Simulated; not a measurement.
# Bi2Se3 quintuple layer bilayer (AA) in a perpendicular field, part 3 of 4

Aim: how the Bi2Se3 quintuple layer bilayer (AA) screens a field along its normal, and what the field does to its bands. A positive field points along +c.

Plane-wave DFT, PBE-D3(BJ), built-in PAW (the session's first sound run).

So far, gap along the path (eV): step 3 (atoms held, field 0, start network) 0.616; step 4 (field 0.1 V/Å) 0.610; step 5 (field -0.1 V/Å) 0.610; step 6 (field 0.5 V/Å) 0.511; step 7 (field -0.3 V/Å) 0.572.

## 8. Response, atoms held

This step: plane-wave DFT, PBE-D3(BJ), built-in PAW; response to a field along the normal, atoms held.

The dipoles give the slope, and the difference of two potentials shows where the field is screened.

Numbers from this step:

```
equivalent conductor thickness p/(ε₀AE) : 17.98 Å
distance between the outer atoms        : 16.88 Å
```

The dipole of the cell by applied field:

```
applied field (V/Å)  dipole of the cell (e·Å)
             -0.300                    -0.440
             -0.100                    -0.147
              0.000                    2.7e-6
              0.100                     0.147
              0.500                     0.733
```

Local field over the applied field, running mean. From the potentials at -0.1 and 0.1 V/Å; running mean over 2.5 Å. The local field over applied field by z:

```
z (Å)  local field over applied field
  4.5                           0.999
  5.0                           0.996
  5.5                           0.989
  6.0                           0.968
  6.5                           0.918
  7.0                           0.817
  7.5                           0.665
  8.0                           0.491
  8.5                           0.314
  9.0                           0.162
  9.5                          0.0711
 10.0                          0.0373
 10.5                          0.0303
 11.0                          0.0341
 11.5                          0.0406
 12.0                          0.0398
 12.5                          0.0365
 13.0                          0.0362
 13.5                          0.0359
 14.0                          0.0309
 14.5                          0.0266
 15.0                          0.0290
 15.5                          0.0493
 16.0                           0.100
 16.5                           0.170
 17.0                           0.220
 17.5                           0.233
 18.0                           0.211
 18.5                           0.153
 19.0                          0.0849
 19.5                          0.0417
 20.0                          0.0274
 20.5                          0.0272
 21.0                          0.0323
 21.5                          0.0364
 22.0                          0.0360
 22.5                          0.0371
 23.0                          0.0406
 23.5                          0.0395
 24.0                          0.0324
 24.5                          0.0308
 25.0                          0.0418
 25.5                          0.0871
 26.0                           0.195
 26.5                           0.357
 27.0                           0.535
 27.5                           0.706
 28.0                           0.847
 28.5                           0.935
 29.0                           0.975
 29.5                           0.991
 30.0                           0.997
 30.5                           0.999
```

Electrons, planar mean, per unit field. The induced electron density by z:

```
z (Å)  induced electron density (e/Å³ per V/Å)
  4.5                                   4.9e-6
  5.0                                   1.6e-5
  5.5                                   4.9e-5
  6.0                                   1.5e-4
  6.5                                   4.1e-4
  7.0                                  0.00105
  7.5                                  0.00230
  8.0                                  0.00340
  8.5                                  0.00217
  9.0                                   1.0e-3
  9.5                                   7.4e-4
 10.0                                  -2.4e-4
 10.5                                  -6.3e-4
 11.0                                  -6.5e-5
 11.5                                   2.4e-4
 12.0                                   2.2e-4
 12.5                                   2.8e-5
 13.0                                  -1.7e-4
 13.5                                  -2.1e-4
 14.0                                   3.9e-5
 14.5                                   4.8e-4
 15.0                                   2.3e-4
 15.5                                  -4.4e-4
 16.0                                  -7.3e-4
 16.5                                 -0.00138
 17.0                                 -0.00145
 17.5                                   2.4e-4
 18.0                                  0.00161
 18.5                                  0.00122
 19.0                                   6.0e-4
 19.5                                   3.5e-4
 20.0                                  -3.9e-4
 20.5                                  -3.6e-4
 21.0                                   1.7e-5
 21.5                                   2.4e-4
 22.0                                   1.5e-4
 22.5                                  -1.1e-4
 23.0                                  -2.5e-4
 23.5                                  -1.7e-4
 24.0                                   1.7e-4
 24.5                                   6.9e-4
 25.0                                  -4.6e-5
 25.5                                  -7.9e-4
 26.0                                 -0.00122
 26.5                                 -0.00260
 27.0                                 -0.00327
 27.5                                 -0.00194
 28.0                                  -8.4e-4
 28.5                                  -3.2e-4
 29.0                                  -1.1e-4
 29.5                                  -3.7e-5
 30.0                                  -1.2e-5
 30.5                                  -3.7e-6
```

The smaller of the gaps on the path and on the k-mesh, counted as 0 under 0.03 eV. Gap against applied field:

```
applied field (V/Å)  gap (eV)
             -0.300     0.572
             -0.100      0.61
              0.000     0.616
              0.100      0.61
              0.500     0.511
```

By hand: between -0.1 and 0.1 V/Å the dipole changes by 0.2930 e·Å, a slope of 1.465 e·Å²/V. A perfect conductor of thickness t has p = ε₀AEt, so t = 180.95 × 1.465 / 14.743 = 17.98 Å (e/ε₀ = 180.95 V·Å, A in Å²).

The induced dipole is that of a conductor 17.98 Å thick.

## 9. With spin-orbit coupling

This step: plane-wave DFT, PBE, fully relativistic PAW with spin-orbit coupling.

Heavy atoms split their bands by spin-orbit coupling, so this run uses fully relativistic files and two-component states.

The input, input.yaml:

```yaml
crystal:
  lattice:
    - [4.125934122, 0.0, 0.0]
    - [-2.062967061, 3.573163764, 0.0]
    - [0.0, 0.0, 34.8774805162]
  atoms:
    - { symbol: Se, position: [0.3333333333, 0.6666666667, 0.2580461624] }
    - { symbol: Bi, position: [0.6666666667, 0.3333333333, 0.3033077881] }
    - { symbol: Se, position: [0.0, 0.0, 0.3588184191] }
    - { symbol: Bi, position: [0.3333333333, 0.6666666667, 0.4141651297] }
    - { symbol: Se, position: [0.6666666667, 0.3333333333, 0.4594308503] }
    - { symbol: Se, position: [0.3333333333, 0.6666666667, 0.5405691497] }
    - { symbol: Bi, position: [0.6666666667, 0.3333333333, 0.5858348703] }
    - { symbol: Se, position: [0.0, 0.0, 0.6411815809] }
    - { symbol: Bi, position: [0.3333333333, 0.6666666667, 0.6966922119] }
    - { symbol: Se, position: [0.6666666667, 0.3333333333, 0.7419538376] }
kpoints:
  mp_grid: { grid: [12, 12, 1] }
  band_path: { path: [[0, 0, 0], [0.12, 0, 0]], npoints: 24 }
hamiltonian:
  xc: pbe
  pseudopotentials: { kind: paw_fr }
magnetization:
  noncollinear: true
  spin_orbit: true
scf:
  occupations: { method: fermi_dirac, width: 0.05 }
  convergence: { dr2_threshold: 1.0e-09 }
efield:
  axis: 3
  dipole_correction: true
  ramp_position: 0.97
  ramp_width: 0.06
  amplitude: 0
output:
  write_potential: true
  write_density: true
  volumetric_format: npy
```

The run is started by

```console
$ dft run input.yaml --threads 4 --pin off --max-ram 12288MiB --backend cpu --events-out ev --progress --plain --runs-dir out
```

Numbers of over 12 decimals in the logs are rounded to 6 here.

What it wrote:

```text
[...]
non-collinear run that drives no moment, with spin-orbit: no starting moment large enough to seed its density (crystal.atoms[].spin), no starting occupations that ask for one, no magnetisation constraint and no magnetic field, so the semilocal B_xc is pinned to zero
Crystal: 10 atoms, lattice volume = 514.186 Å³
Basis set: ecut = 420 eV, 9921 PW (Γ)
Bands: 188, of which v1, the nominal top of the filled ones, is band 156 counted from 1 (155 counted from 0)
Symmetry: 6 space group operations + 6 with time reversal
k-points: 19 of 144 (time reversal used)
Projection manifold: j_resolved (fully-relativistic pseudo-atomic orbitals)
[...]
SCF iter   1: F=—  HF=-82573.272929 eV  |F-HF|=—  |Δ(HF+E_count)|=         —  Δρ=2.17e-2  dr2=5.75e0  dr2_m=0.00e0 (ungated)  ethr=3.10e-3  |M|=0.00e0 ∫|m|=0.00e0 μB  |m|>n=0.0e0 m-floor=0.0e0 τ_xc=0.0e0  β_m=0.30  p=0.000 e·Å  D=2.19e-15 V/Å  ΔV_dip=-0.00 eV  dr2_dipole=5.42e-7  V_vac-E_F(+/−)=5.60/5.60 eV  ⟨swp⟩=6.7  Hψ=16040  notcnv=0  defer=185
[...]
spin=Noncollinear: Resta preconditioning applied to the charge; magnetization (m_x, m_y, m_z) channels mix plain (no charge-response kernel on spin).
SCF iter   2: F=—  HF=-82572.205207 eV  |F-HF|=—  |Δ(HF+E_count)|=    1.07e0  Δρ=1.19e-2  dr2=1.30e0  dr2_m=0.00e0 (ungated)  ethr=3.10e-3  |M|=0.00e0 ∫|m|=0.00e0 μB  |m|>n=0.0e0 m-floor=0.0e0 τ_xc=0.0e0  β_m=0.40  p=0.000 e·Å  D=7.02e-5 V/Å  ΔV_dip=-0.00 eV  dr2_dipole=3.61e-6  V_vac-E_F(+/−)=5.84/5.85 eV  ⟨swp⟩=2.0  Hψ=4302  notcnv=0  defer=432
[...]
SCF iter  16: F=-82571.969081 eV  HF=-82571.969081 eV  |F-HF|=5.38e-10  |Δ(HF+E_count)|=   1.82e-9  Δρ=1.38e-7  dr2=5.93e-10  dr2_m=0.00e0 (ungated)  ethr=1.00e-12  |M|=0.00e0 ∫|m|=0.00e0 μB  |m|>n=0.0e0 m-floor=0.0e0 τ_xc=0.0e0  p=-0.000 e·Å  D=-4.00e-7 V/Å  ΔV_dip=0.00 eV  dr2_dipole=1.79e-10  V_vac-E_F(+/−)=5.51/5.51 eV  ⟨swp⟩=13.8  Hψ=15655  notcnv=0
SCF 1 converged in 16 iterations: F = -82571.969081 eV  dr2 = 5.93e-10
[...]
SCF converged after 16 iterations
Magnetization: |M| = 0.0000 μB,  M = (+0.0000, +0.0000, +0.0000) μB
Absolute magnetization: 0.0000 μB (∫|m|)
  site 0: m = (+0.0000, +0.0000, +0.0000) μB, |m| = 0.0000 μB  (R = 1.18 Å)
  site 1: m = (+0.0000, +0.0000, +0.0000) μB, |m| = 0.0000 μB  (R = 1.18 Å)
  site 2: m = (+0.0000, +0.0000, +0.0000) μB, |m| = 0.0000 μB  (R = 1.26 Å)
  site 3: m = (+0.0000, +0.0000, +0.0000) μB, |m| = 0.0000 μB  (R = 1.18 Å)
  site 4: m = (+0.0000, +0.0000, +0.0000) μB, |m| = 0.0000 μB  (R = 1.18 Å)
  site 5: m = (+0.0000, +0.0000, +0.0000) μB, |m| = 0.0000 μB  (R = 1.18 Å)
  site 6: m = (+0.0000, +0.0000, +0.0000) μB, |m| = 0.0000 μB  (R = 1.18 Å)
  site 7: m = (+0.0000, +0.0000, +0.0000) μB, |m| = 0.0000 μB  (R = 1.26 Å)
  site 8: m = (+0.0000, +0.0000, +0.0000) μB, |m| = 0.0000 μB  (R = 1.18 Å)
  site 9: m = (+0.0000, +0.0000, +0.0000) μB, |m| = 0.0000 μB  (R = 1.18 Å)
Free energy (F): -82571.969081 eV
[...]
Internal energy: -82571.967400 eV  (E = F + TS)
E sigma→0 (E₀):  -82571.968240 eV
Entropy (-TS):   -0.001680 eV (-0.168 meV/atom)
Fermi energy:    2.397752 eV
Dipole field:    D = 0.000011 V/Å  (p = 0.000031 e·Å, saw-weighted, corrected)
Work function:   Φ+ = 5.5098 eV   Φ− = 5.5101 eV
[...]
--- Band table (eV; the first three rows and the last of 19) ---
  k-point 0: bands = [... 152 lower, 1.6009, 1.6009, 2.2373, 2.2373, 2.4346, 2.4346, 2.7294, 2.7294, ... 28 higher]
  k-point 1: bands = [... 152 lower, 1.9702, 1.9702, 2.2256, 2.2256, 2.8050, 2.8050, 2.9666, 2.9666, ... 28 higher]
  k-point 2: bands = [... 152 lower, 1.9194, 1.9194, 2.1278, 2.1278, 3.1736, 3.1736, 3.3185, 3.3185, ... 28 higher]
  k-point 18: bands = [... 152 lower, 1.8279, 1.8279, 1.8499, 1.8499, 3.8858, 3.8858, 4.1970, 4.1970, ... 28 higher]
```

The job ended after 13 min (4 threads of Arm Neoverse V1, shared host; peak memory 7.6 GiB; 52 min of CPU time).

Numbers from this step:

- energy at zero smearing: -82571.9682 eV
- dipole along the normal: 3.07e-5 e·Å
- gap along the path: 0.1486 eV
- smallest direct gap along the path: 0.1973 eV
- ionisation energy, upper face: 5.622 eV
- electron affinity, upper face: 5.473 eV
- gap, the smaller of path and mesh: 0.1486 eV

The electronic bands at the labelled points (eV, zero at the Fermi level of the run, which the smearing sets inside the gap):

```
  point  band 153  band 154  band 155  band 156  band 157  band 158  band 159  band 160
      Γ     -0.80     -0.80     -0.16     -0.16      0.04      0.04      0.33      0.33
halfway     -0.52     -0.52     -0.12     -0.12      0.28      0.28      0.45      0.45
    end     -0.45     -0.45     -0.27     -0.27      0.59      0.59      0.76      0.76
```

The gap is 0.15 eV, with the valence edge 5.62 eV and the conduction edge 5.47 eV under the upper vacuum level.

## 10. With spin-orbit coupling, field 0.3 V/Å

The same in a field along the normal.

Changes to input.yaml since step 9:

```diff
@@ -31,5 +31,5 @@
   dipole_correction: true
-  ramp_position: 0.97
-  ramp_width: 0.06
-  amplitude: 0
+  ramp_position: 0.9664
+  ramp_width: 0.0672
+  amplitude: 0.3
 output:
```

What it wrote:

```text
[...]
Crystal: 10 atoms, lattice volume = 514.186 Å³
Basis set: ecut = 420 eV, 9921 PW (Γ)
Bands: 188, of which v1, the nominal top of the filled ones, is band 156 counted from 1 (155 counted from 0)
Symmetry: 6 space group operations + 6 with time reversal
k-points: 19 of 144 (time reversal used)
[...]
k-point 0: bands = [... 152 lower, 1.6835, 1.6835, 2.2158, 2.2158, 2.4416, 2.4416, 2.7383, 2.7383, ... 28 higher]
  k-point 1: bands = [... 152 lower, 1.9642, 2.0451, 2.2036, 2.2531, 2.7195, 2.8397, 2.9585, 3.0167, ... 28 higher]
  k-point 2: bands = [... 152 lower, 1.8963, 1.8983, 2.1524, 2.1546, 3.1121, 3.1524, 3.3492, 3.3544, ... 28 higher]
  k-point 18: bands = [... 152 lower, 1.8360, 1.8490, 1.8584, 1.8694, 3.8568, 3.8636, 4.1880, 4.2438, ... 28 higher]
[key lines of the parts left out:]
SCF converged after 15 iterations
Magnetization: |M| = 0.0000 μB,  M = (+0.0000, +0.0000, +0.0000) μB
Free energy (F): -82572.036129 eV
Fermi energy:    2.408920 eV
Dipole field:    D = 0.157319 V/Å  (p = 0.447033 e·Å, saw-weighted, corrected)
```

Run time: 13 min. Hardware: 4 threads; peak memory 7.6 GiB.

This step gave:

- energy at zero smearing: -82572.0352 eV
- dipole along the normal: 0.4470 e·Å
- gap along the path: 0.1169 eV
- smallest direct gap along the path: 0.1724 eV
- gap, the smaller of path and mesh: 0.1169 eV

The dipole is 0.447 e·Å, and the gap 0.117 eV.

[end of part 3 of 4]

[Logs are printed without paths, hosts, clocks, repeated set-up lines and the standing remarks that a program may print on its own settings, such as how far it seeks lower states.]

[Hosts, paths, dates, database ids (printed as entryN), source tags and the programs' standing remarks are cut or masked in the printed files.]

[Maps of the electrostatic potential energy from the program leave out the sawtooth potential of an applied field or a dipole correction, so their vacuum need not be flat; planar profiles and work functions include it.]
